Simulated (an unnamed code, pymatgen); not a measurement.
# Indexing a powder pattern

Radiation: Cu Kα (mean) X-rays, λ = 1.54184 Å. One phase. Its formula is Na3V.

Calculated pattern (pymatgen): kinematic powder X-ray diffraction, neutral independent atoms without anomalous dispersion, Lorentz-polarisation factor of an unpolarised beam without monochromator, no thermal factor. Listed are lines of intensity 2 or more between 0° and 115°.

```tsv
2θ (°)	I
19.974	11.2
23.103	5.7
32.902	100.0
38.790	5.3
47.219	16.9
51.754	2.1
58.749	32.8
68.999	9.4
78.581	12.2
87.846	2.9
97.055	14.1
```

Find the lattice, the cell and the symmetry.

Take 1/d² = (2 sin θ/λ)² for each line. The values are whole multiples N of one number, 0.016868 Å⁻², so the metric is cubic with N = h² + k² + l².

| 2θ (°) | 1/d² (Å⁻²) | N | hkl | a = d√N (Å) |
| --- | --- | --- | --- | --- |
| 19.974 | 0.05061 | 3 | 111 | 7.6994 |
| 23.103 | 0.06747 | 4 | 200 | 7.6996 |
| 32.902 | 0.13494 | 8 | 220 | 7.6996 |
| 38.790 | 0.18555 | 11 | 311 | 7.6995 |
| 47.219 | 0.26989 | 16 | 400 | 7.6996 |
| 51.754 | 0.32050 | 19 | 331 | 7.6995 |
| 58.749 | 0.40484 | 24 | 422 | 7.6995 |
| 68.999 | 0.53979 | 32 | 440 | 7.6995 |
| 78.581 | 0.67474 | 40 | 620 | 7.6995 |
| 87.846 | 0.80968 | 48 | 444 | 7.6995 |
| 97.055 | 0.94463 | 56 | 642 | 7.6995 |

Cell: a = 7.6995 Å; volume 456.4 Å³.

All indices obey h, k, l all odd or all even, so the lattice is face-centred (F). The space group sets no further condition on zones or rows. Absences alone leave F23, Fm-3, F432, F-43m and Fm-3m; intensities must choose among them.

In the model, 4 formula units of Na3V fill the cell, 28.5 Å³ a site, density 1.74 g/cm³.

The structure behind the pattern is Na₃V in Fm-3m (no. 225):

| site | atom | x | y | z |
| --- | --- | --- | --- | --- |
| 4a | V | 0 | 0 | 0 |
| 8c | Na | 1/4 | 1/4 | 3/4 |
| 4b | Na | 1/2 | 0 | 0 |

The structure is made up (other elements in a known structure type) and was relaxed with DFT (PBEsol) in that symmetry; it need not be stable.

What the underlying runs cost (Na3V), all on 4 threads of Intel Xeon 6975P-C (Granite Rapids), shared host:

| program | run | level | atoms | k-mesh | cutoff | wall time |
| --- | --- | --- | --- | --- | --- | --- |
| pymatgen | X-ray powder pattern | – | – | – | – | 1.1 s |
| unnamed code | cell relaxation | PBEsol, spin-polarised | 4 | 6×6×6 | 420 eV | 3.4 s |

[Logs are printed without paths, hosts, clocks, repeated set-up lines and the standing remarks that a program may print on its own settings, such as how far it seeks lower states.]

[A formula made up here can match a known compound.]
